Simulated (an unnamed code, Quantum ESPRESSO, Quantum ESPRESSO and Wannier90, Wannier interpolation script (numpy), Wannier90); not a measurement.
# 1T CrSeTe monolayer: anomalous Hall and Nernst conductivities from Wannier functions

Wanted: a Wannier model of 1T CrSeTe monolayer with spin–orbit coupling, checked against the run, and its Hall response.

Main program and level: Quantum ESPRESSO and Wannier90; PBE with U = 1.75 eV on Cr, plane waves, spinors with spin–orbit coupling; Wannier interpolation.

**1. Starting point**

The cell holds 3 atoms: 1 Cr, 1 Se and 1 Te. Its edges and angles: a = 3.677 Å, b = 3.677 Å, c = 16.080 Å, α = 90.0°, β = 90.0°, γ = 120.0°. own sheet built from covalent radii, 13 A of vacuum; start for a relaxation. Vacuum lies along c.

 

**2. Coarse relaxation**

The built sheet is only a guess, so atoms and in-plane cell are relaxed first, cheaply: no spin–orbit coupling and a coarse mesh. The height of the cell is held.

File input.yaml:

```yaml
crystal:
  lattice:
    - [3.67696, 0.0, 0.0]
    - [-1.83848, 3.184341, 0.0]
    - [0.0, 0.0, 16.08]
  atoms:
    - { symbol: Cr, position: [0.0, 0.0, 0.50622993], spin: 3.0 }
    - { symbol: Se, position: [0.33333333, 0.66666667, 0.59275502] }
    - { symbol: Te, position: [0.66666667, 0.33333333, 0.40101504] }
magnetization:
  spin_polarized: true
kpoints:
  mp_grid: { grid: [5, 5, 1] }
scf:
  occupations: { method: fermi_dirac, width: 0.05 }
  max_iter: 100
  lower_state_search: "off"
hamiltonian:
  xc: pbe
  hubbard: { sites: [{ species: Cr, l: d, u_eff: 1.75 }] }
  pseudopotentials: { kind: paw, paw: { folder: soft_1 } }
relax:
  adjacent_minimum: "off"
  f_tol: 0.05
  max_steps: 40
  cell: { fix: [c, alpha, beta] }
```

Command:

```bash
$ dft run input.yaml --threads 4 --pin off --max-ram 10240MiB --backend cpu --events-out ev --progress --plain --runs-dir out
```

Numbers of over 12 decimals in the logs are rounded to 6 here.

What it wrote:

```text
Cr: projections on atomic orbitals take those of the free atom [Ne] 3s2 3p6 3d5 4s1, of charge +0.00 (hamiltonian.pseudopotentials.projection_atoms); the dataset's partial waves leave at most 7.0e-7 of an orbital's norm unspanned inside its sphere
[...]
F+E_penalty+E_count = -15826.68416278 eV   max|allowed force component| = 4.493e-3 eV/Å   (the final SCF, on the basis selected at the relaxed cell)
  cell:  # Å, volume = 181.8522 Å³
    - [3.613691, 0, 0]
    - [-1.806845, 3.129548, 0]
    - [0, 0, 16.08]
  atoms:
    - { symbol: Cr, position: [3.311784394840907e-18, 0, 0.510814] }
    - { symbol: Se, position: [0.333333, 0.666667, 0.594045] }
    - { symbol: Te, position: [0.666667, 0.333333, 0.395141] }
[key lines of the parts left out:]
SCF converged after 8 iterations
Magnetization: 2.6405 μB (24.3203 up, 21.6797 down)
Free energy (F): -15826.684163 eV
Fermi energy:    0.432101 eV
P = ⅓ Tr σ = -0.0150 GPa (-0.150 kbar)
```

It took 7.6 s on 4 threads of Intel Xeon Platinum 8375C at 2.90GHz (Ice Lake), shared host; peak memory 0.62 GiB.

The steps of the relaxation:

```csv
step,energy less that of the first step (eV),largest force component (eV/Å),pressure (GPa),volume (Å³)
1,0.0000,1.0117,-0.08,188.28
2,-0.0622,0.2680,-0.60,183.11
3,-0.0717,0.1646,0.16,181.44
4,-0.0735,0.0046,-0.02,181.85
5*,-0.0731,0.0045,-0.01,181.85
```

Relaxation steps marked * repeat the geometry before them on a plane-wave basis chosen anew for their cell, so energy and pressure can jump there.

The run keeps the 6 symmetry operations that it works with, so distortions that break them were not tested.

```csv
cell as run,before,after,change
a (Å),3.677,3.614,-1.7 %
b (Å),3.677,3.614,-1.7 %
```

The atoms that moved most (Å, along periodic axes as changes of fractional coordinates times the final cell, across vacuum about the mean position):

```
atom     dx     dy      dz  length
 Te3  0.000  0.000  -0.094   0.094
 Cr1  0.000  0.000   0.074   0.074
 Se2  0.000  0.000   0.021   0.021
```

Final coordinates:

```
Cr Se Te
1.0
     3.61369    0.00000    0.00000
    -1.80685    3.12955    0.00000
     0.00000    0.00000   16.08000
Cr Se Te
1 1 1
Cartesian
  0.0000 0.0000 8.2139
  0.0000 2.0864 9.5522
  1.8068 1.0432 6.3539
```

**3. Relaxation**

A finer mesh and a tighter force limit finish the relaxation; a new start also renews the basis for the changed cell.

input.yaml, the sections that differ from step 2:

```yaml
crystal:
  lattice:
    - [3.6136908291, 0.0, 0.0]
    - [-1.8068454146, 3.1295480595, 0.0]
    - [0.0, 0.0, 16.08]
  atoms:
    - { symbol: Cr, position: [0.0, 0.0, 0.5108139013], spin: 3.0 }
    - { symbol: Se, position: [0.3333333333, 0.6666666667, 0.5940453318] }
    - { symbol: Te, position: [0.6666666667, 0.3333333333, 0.395140757] }
kpoints:
  mp_grid: { grid: [8, 8, 1] }
relax:
  adjacent_minimum: "off"
  f_tol: 0.01
  max_steps: 60
  cell: { fix: [c, alpha, beta] }
# magnetization, scf, hamiltonian: as in step 2
```

What it wrote:

```text
[...]
Crystal: 3 atoms, lattice volume = 181.852 Å³
Basis set: ecut = 420 eV, 3509 PW (Γ), exchange–correlation on 50×50×216 points (8 copies of the dense FFT grid, shifted against one another)
Bands: 30, of which v1, the nominal top of the filled ones, is band 23 counted from 1 (22 counted from 0)
Symmetry: 6 space group operations
[...]
--- Relaxed structure (4 steps of the walk, 4 accepted, 1 SCFs on fresh bases) ---
[...]
cell:  # Å, volume = 176.2354 Å³
    - [3.557445, 2.841810875826076e-11, 0]
    - [-1.778723, 3.080838, 0]
    - [0, 0, 16.08]
  atoms:
    - { symbol: Cr, position: [-1.5586519618122766e-19, 1.2650874072954055e-19, 0.511479] }
    - { symbol: Se, position: [0.333333, 0.666667, 0.597626] }
    - { symbol: Te, position: [0.666667, 0.333333, 0.390895] }
[key lines of the parts left out:]
SCF converged after 9 iterations
Magnetization: 2.7955 μB (24.3978 up, 21.6022 down)
Free energy (F): -15826.673396 eV
Fermi energy:    0.708166 eV
P = ⅓ Tr σ = 0.0009 GPa (0.009 kbar)
```

Elapsed: 12 s, on 4 threads; peak memory 0.65 GiB.

Step by step:

```
step  energy less that of the first step (eV)  largest force component (eV/Å)  pressure (GPa)  volume (Å³)
   1                                   0.0000                          0.1581            0.02       181.85
   2                                  -0.0128                          0.0511           -0.14       177.95
   3                                  -0.0139                          0.0380           -0.02       176.10
   4                                  -0.0140                          0.0020            0.00       176.24
  5*                                  -0.0136                          0.0022            0.00       176.24
```

Relaxation steps marked * repeat the geometry before them on a plane-wave basis chosen anew for their cell, so energy and pressure can jump there.

Forces are held to the 6 operations that the run works with; a distortion that breaks them can't arise in this run.

| cell as run | before | after | change |
| --- | --- | --- | --- |
| a (Å) | 3.614 | 3.557 | -1.6 % |
| b (Å) | 3.614 | 3.557 | -1.6 % |

The atoms that moved most (Å, along periodic axes as changes of fractional coordinates times the final cell, across vacuum about the mean position):

| atom | dx | dy | dz | length |
| --- | --- | --- | --- | --- |
| Te3 | 0.000 | 0.000 | -0.068 | 0.068 |
| Se2 | 0.000 | 0.000 | 0.058 | 0.058 |
| Cr1 | 0.000 | 0.000 | 0.011 | 0.011 |

The relaxed structure:

```
Cr Se Te
1.0
     3.55745    0.00000    0.00000
    -1.77872    3.08084    0.00000
     0.00000    0.00000   16.08000
Cr Se Te
1 1 1
Direct
  0.00000 0.00000 0.51148
  0.33333 0.66667 0.59763
  0.66667 0.33333 0.39089
```

The net moment goes from 2.64 to 2.80 μB between the two meshes, so the state isn't converged in the mesh.

The relaxations use PAW potentials, the runs below norm-conserving ones.

**4. Self-consistent run**

Without spin–orbit coupling the anomalous Hall conductivity of a collinear magnet vanishes, so the run uses two-component states. It also sets the energy scale for the windows of the Wannier step. With the coupling on, the direction of the moments lowers the symmetry and decides which components may be finite.

Starting order: parallel moments, majority spin along (0.00, 0.00, 1.00).

File scf.in:

```
&control
  calculation = 'scf', prefix = 'w', outdir = './tmp', pseudo_dir = './pseudo'
/
&system
  ibrav = 0, nat = 3, ntyp = 3
  ecutwfc = 80
  occupations = 'smearing', smearing = 'fd', degauss = 0.003675
  nbnd = 59
  noncolin = .true., lspinorb = .true.
  starting_magnetization(1) = 0.321, angle1(1) = 0.0000, angle2(1) = 0.0000
/
&electrons
  conv_thr = 1e-09, mixing_beta = 0.4, mixing_mode = 'plain', electron_maxstep = 100
/
CELL_PARAMETERS angstrom
 3.55744529 0.00000000 0.00000000
 -1.77872265 3.08083800 0.00000000
 0.00000000 0.00000000 16.08000000
ATOMIC_SPECIES
 Cr 1.0 Cr.upf
 Se 1.0 Se.upf
 Te 1.0 Te.upf
ATOMIC_POSITIONS crystal
 Cr -0.00000000 0.00000000 0.51147922
 Se 0.33333333 0.66666667 0.59762602
 Te 0.66666667 0.33333333 0.39089476
K_POINTS automatic
 7 7 1 0 0 0
HUBBARD ortho-atomic
 U Cr-3d 1.75
```

Command:

```bash
$ OMP_NUM_THREADS=1 mpirun -n 4 pw.x -nk 4 -in scf.in > scf.out
```

What it wrote:

```text
[excerpt: banner, timings and solver notes left out]
Program PWSCF v.7.5 starts
     bravais-lattice index     =            0
     lattice parameter (alat)  =       6.7226  a.u.
     unit-cell volume          =    1189.2954 (a.u.)^3
     number of atoms/cell      =            3
     number of atomic types    =            3
     number of electrons       =        46.00
     number of Kohn-Sham states=           59
     kinetic-energy cutoff     =      80.0000  Ry
     charge density cutoff     =     320.0000  Ry
     scf convergence threshold =      1.0E-09
     mixing beta               =       0.4000
     number of iterations used =            8  plain     mixing
     Exchange-correlation= PBE
                           (   1   4   3   4   0   0   0)
     Noncollinear calculation with spin-orbit
     Hubbard projectors: ortho-atomic
     Hubbard parameters of DFT+U (Dudarev formulation) in eV:
     U(Cr-3d) =  1.7500
     Internal variables: lda_plus_u =T, lda_plus_u_kind = 0
     Internal variables: orbital_resolved =F, hub_pot_fix =F, apply_U = F
     celldm(1)=   6.722597  celldm(2)=   0.000000  celldm(3)=   0.000000
     celldm(4)=   0.000000  celldm(5)=   0.000000  celldm(6)=   0.000000
     crystal axes: (cart. coord. in units of alat)
               a(1) = (   1.000000   0.000000   0.000000 )
               a(2) = (  -0.500000   0.866025   0.000000 )
               a(3) = (   0.000000   0.000000   4.520098 )
     reciprocal axes: (cart. coord. in units 2 pi/alat)
               b(1) = (  1.000000  0.577350 -0.000000 )
               b(2) = (  0.000000  1.154701  0.000000 )
               b(3) = (  0.000000 -0.000000  0.221234 )
     PseudoPot. # 1 for Cr read from file:
     ./pseudo/Cr.upf
     Pseudo is Norm-conserving + core correction, Zval = 14.0
     Generated using ONCVPSP code by D. R. Hamann
     PseudoPot. # 2 for Se read from file:
     ./pseudo/Se.upf
     Pseudo is Norm-conserving + core correction, Zval = 16.0
     Generated using ONCVPSP code by D. R. Hamann
     PseudoPot. # 3 for Te read from file:
     ./pseudo/Te.upf
     Pseudo is Norm-conserving + core correction, Zval = 16.0
     Generated using ONCVPSP code by D. R. Hamann
     atomic species   valence    mass     pseudopotential
     Cr               14.00     1.00000     Cr( 1.00)
     Se               16.00     1.00000     Se( 1.00)
[... cut ...]
   -35.0255 -35.0055 -34.9862 -34.9762 -11.1808 -10.9823  -9.2734  -9.1955
    -4.2195  -3.7620  -3.2336  -3.0677  -2.2722  -1.8512  -1.3533  -1.2016
    -0.9577  -0.8592  -0.7927  -0.5080  -0.3425  -0.2367   0.3224   2.2740
     2.7220   3.3278   4.1197   4.2751   4.5693   4.8952   5.5645   6.2299
     7.2206   7.4889   8.3060
          k =-0.2857 0.4949 0.0000 ( 14374 PWs)   bands (ev):
   -71.5941 -68.2570 -46.7270 -46.6783 -46.6652 -46.6508 -45.8547 -45.7995
   -45.7793 -45.7642 -45.7592 -45.7504 -43.4265 -43.0884 -42.6804 -39.8993
   -39.5906 -39.2944 -36.5303 -36.5147 -36.4570 -36.4515 -35.0836 -35.0573
   -35.0258 -35.0057 -34.9861 -34.9761 -11.1364 -10.9412  -9.1856  -9.1058
    -3.6161  -3.3071  -3.1697  -2.8039  -2.6877  -2.1285  -1.9646  -1.5986
    -1.4320  -1.2180  -0.9288  -0.5996  -0.4290  -0.1677   0.1543   1.8988
     2.7337   3.5144   3.9584   4.3866   4.5349   4.8713   5.8883   6.4435
     7.1780   7.6923   7.8783
     the Fermi energy is     0.7941 ev
!    total energy              =    -630.02854453 Ry
     estimated scf accuracy    <          2.0E-10 Ry
     smearing contrib. (-TS)   =      -0.00127351 Ry
     internal energy E=F+TS    =    -630.02727103 Ry
     The total energy is F=E-TS. E is the sum of the following terms:
     one-electron contribution =   -1907.63096922 Ry
     hartree contribution      =     952.83742542 Ry
     xc contribution           =    -124.12990013 Ry
     ewald contribution        =     448.82079879 Ry
     Hubbard energy            =       0.07537411 Ry
     total magnetization       =    -0.00     0.00     2.84 Bohr mag/cell
     absolute magnetization    =     3.91 Bohr mag/cell
     convergence has been achieved in  15 iterations
     XML data file, charge density, pseudopotentials, collected wavefunctions
     Called by init_run:
     Called by electrons:
     Called by c_bands:
     Called by *egterg:
     Called by h_psi:
     General routines
     Parallel routines
     Hubbard U routines
=------------------------------------------------------------------------------=
   JOB DONE.
=------------------------------------------------------------------------------=
Note: The following floating-point exceptions are signalling: IEEE_UNDERFLOW_FLAG IEEE_DENORMAL
Note: The following floating-point exceptions are signalling: IEEE_UNDERFLOW_FLAG IEEE_DENORMAL
Note: The following floating-point exceptions are signalling: IEEE_UNDERFLOW_FLAG IEEE_DENORMAL
Note: The following floating-point exceptions are signalling: IEEE_UNDERFLOW_FLAG IEEE_DENORMAL
Note: The following floating-point exceptions are signalling: IEEE_UNDERFLOW_FLAG IEEE_DENORMAL
Note: The following floating-point exceptions are signalling: IEEE_UNDERFLOW_FLAG IEEE_DENORMAL
Note: The following floating-point exceptions are signalling: IEEE_UNDERFLOW_FLAG IEEE_DENORMAL
```

Hardware: 4 MPI ranks.

Numbers from this step:

```yaml
fermi_energy: 0.7941 eV
magnetization: 0, 0, 2.84 μB
absolute_magnetization: 3.91 μB
```

Spin moment in the sphere by atom:

```csv
atom,x (μB),y (μB),z (μB),size
Cr1,0.00,0.00,2.99,2.99
Se2,0.00,0.00,-0.23,0.23
Te3,0.00,0.00,-0.13,0.13
```

The run ends ferromagnetic, in the typed pattern.

**5. States along a path**

A path that lies mostly off the mesh serves as the test of the interpolation.

File bands.in:

```
&control
  calculation = 'bands', prefix = 'w', outdir = './tmp', pseudo_dir = './pseudo', verbosity = 'low'
/
&system
  ibrav = 0, nat = 3, ntyp = 3
  ecutwfc = 80
  occupations = 'smearing', smearing = 'fd', degauss = 0.003675
  nbnd = 59
  noncolin = .true., lspinorb = .true.
  starting_magnetization(1) = 0.321, angle1(1) = 0.0000, angle2(1) = 0.0000
/
&electrons
  conv_thr = 1e-09, mixing_beta = 0.4, mixing_mode = 'plain', electron_maxstep = 100, diago_full_acc = .true.
/
CELL_PARAMETERS angstrom
 3.55744529 0.00000000 0.00000000
 -1.77872265 3.08083800 0.00000000
 0.00000000 0.00000000 16.08000000
ATOMIC_SPECIES
 Cr 1.0 Cr.upf
 Se 1.0 Se.upf
 Te 1.0 Te.upf
ATOMIC_POSITIONS crystal
 Cr -0.00000000 0.00000000 0.51147922
 Se 0.33333333 0.66666667 0.59762602
 Te 0.66666667 0.33333333 0.39089476
K_POINTS crystal_b
4
 0.00000000 0.00000000 0.00000000 10
 0.50000000 -0.00000000 0.00000000 10
 0.33333333 0.33333333 0.00000000 10
 0.00000000 0.00000000 0.00000000 10
HUBBARD ortho-atomic
 U Cr-3d 1.75
```

Command:

```bash
$ OMP_NUM_THREADS=1 mpirun -n 4 pw.x -nk 4 -in bands.in > bands.out
```

What it wrote:

```text
[excerpt: banner, timings and solver notes left out]
[banner, memory and clock lines left out]
     bravais-lattice index     =            0
     lattice parameter (alat)  =       6.7226  a.u.
     unit-cell volume          =    1189.2954 (a.u.)^3
     number of atoms/cell      =            3
     number of atomic types    =            3
     number of electrons       =        46.00
     number of Kohn-Sham states=           59
     kinetic-energy cutoff     =      80.0000  Ry
     charge density cutoff     =     320.0000  Ry
     Exchange-correlation= PBE
[...]
XML data file, pseudopotentials, collected wavefunctions
     Hubbard U routines
Note: The following floating-point exceptions are signalling: IEEE_DENORMAL
Note: The following floating-point exceptions are signalling: IEEE_DENORMAL
Note: The following floating-point exceptions are signalling: IEEE_DENORMAL
Note: The following floating-point exceptions are signalling: IEEE_DENORMAL
Note: The following floating-point exceptions are signalling: IEEE_DENORMAL
Note: The following floating-point exceptions are signalling: IEEE_DENORMAL
Note: The following floating-point exceptions are signalling: IEEE_DENORMAL
```

**6. Non-self-consistent run**

This interface needs every point of a uniform mesh, without symmetry, and many empty states for the outer window.

File nscf.in:

```
&control
  calculation = 'nscf', prefix = 'w', outdir = './tmp', pseudo_dir = './pseudo', verbosity = 'low'
/
&system
  ibrav = 0, nat = 3, ntyp = 3
  ecutwfc = 80
  occupations = 'smearing', smearing = 'fd', degauss = 0.003675
  nbnd = 122
  noncolin = .true., lspinorb = .true.
  starting_magnetization(1) = 0.321, angle1(1) = 0.0000, angle2(1) = 0.0000
  nosym = .true., noinv = .true.
/
&electrons
  conv_thr = 1e-09, mixing_beta = 0.4, mixing_mode = 'plain', electron_maxstep = 100, diago_full_acc = .true.
/
CELL_PARAMETERS angstrom
 3.55744529 0.00000000 0.00000000
 -1.77872265 3.08083800 0.00000000
 0.00000000 0.00000000 16.08000000
ATOMIC_SPECIES
 Cr 1.0 Cr.upf
 Se 1.0 Se.upf
 Te 1.0 Te.upf
ATOMIC_POSITIONS crystal
 Cr -0.00000000 0.00000000 0.51147922
 Se 0.33333333 0.66666667 0.59762602
 Te 0.66666667 0.33333333 0.39089476
K_POINTS crystal
25
 0.0000000000 0.0000000000 0.0000000000 0.04000000
 0.0000000000 0.2000000000 0.0000000000 0.04000000
 0.0000000000 0.4000000000 0.0000000000 0.04000000
 ... (the rest of the uniform mesh)
HUBBARD ortho-atomic
 U Cr-3d 1.75
```

Command:

```bash
$ OMP_NUM_THREADS=1 mpirun -n 4 pw.x -nk 4 -in nscf.in > nscf.out
```

What it wrote:

```text
[excerpt: banner, timings and solver notes left out]
[banner, memory and clock lines left out]
     bravais-lattice index     =            0
     lattice parameter (alat)  =       6.7226  a.u.
     unit-cell volume          =    1189.2954 (a.u.)^3
     number of atoms/cell      =            3
     number of atomic types    =            3
     number of electrons       =        46.00
     number of Kohn-Sham states=          122
     kinetic-energy cutoff     =      80.0000  Ry
     charge density cutoff     =     320.0000  Ry
[...]
     Hubbard U routines
Note: The following floating-point exceptions are signalling: IEEE_DENORMAL
Note: The following floating-point exceptions are signalling: IEEE_DENORMAL
Note: The following floating-point exceptions are signalling: IEEE_DENORMAL
Note: The following floating-point exceptions are signalling: IEEE_DENORMAL
Note: The following floating-point exceptions are signalling: IEEE_DENORMAL
Note: The following floating-point exceptions are signalling: IEEE_DENORMAL
Note: The following floating-point exceptions are signalling: IEEE_DENORMAL
[key lines of the parts left out:]
the Fermi energy is     0.8396 ev
```

Hardware: 4 MPI ranks.

**7. Overlaps, projections and spin matrices**

Overlaps between neighbouring points give spreads and the position operator; the spin matrices serve the spin current.

File pw2wan.in:

```
&inputpp
  outdir = './tmp', prefix = 'w', seedname = 'w'
  write_mmn = .true., write_amn = .true., write_spn = .true., spn_formatted = .true.
/
```

Command:

```bash
$ OMP_NUM_THREADS=1 mpirun -n 4 pw2wannier90.x -in pw2wan.in > pw2wannier90.out
```

What it wrote:

```text
[excerpt: banner, timings and solver notes left out]
[banner, memory and clock lines left out]
     Reading nscf_save data
     ./tmp/w.save/
     IMPORTANT: XC functional enforced from input :
     Exchange-correlation= PBE
                           (   1   4   3   4   0   0   0)
     Any further DFT definition will be discarded
     Please, verify this is what you really want
     Reading collected, re-writing distributed wavefunctions
      Spin CASE ( non-collinear )
  Wannier mode is: standalone
  -----------------
  *** Reading nnkp
  -----------------
[...]
0.000000    0.000000    2.311940  2  1  1    1.000000
[... cut ...]
  *** Compute  A projections
  Number of local k points =       25
  AMN calculated
  ---------------
  *** Compute  M
  ---------------
  Number of local k points =       25
  MMN calculated
  ------------------
  *** Compute  Spin
  ------------------
  Number of local k points =       25
  SPIN calculated
  *** Orbital terms are not computed
  *** SHC terms are not computed
  ----------------
  *** Write bands
  ----------------
  *** Plot info is not printed
  *** Parity info is not printed
  ------------
  *** Stop pp
  ------------
     Internal routines:
     Internal routines:
```

[end of part 1 of 3]

[Logs and program files are shortened in this print: banners, set-up blocks, solver, clock and traceback lines can be left out without a mark of their own.]

[Logs are printed without paths, hosts, clocks, repeated set-up lines and the standing remarks that a program may print on its own settings, such as how far it seeks lower states.]

[Hosts, paths, dates, database ids (printed as entryN), source tags and the programs' standing remarks are cut or masked in the printed files.]

[Where a cell is said to come from a database of computed structures, the database is the Materials Project.]

[Lattice constants of own cells that a recipe calls measured were typed without a cited source.]
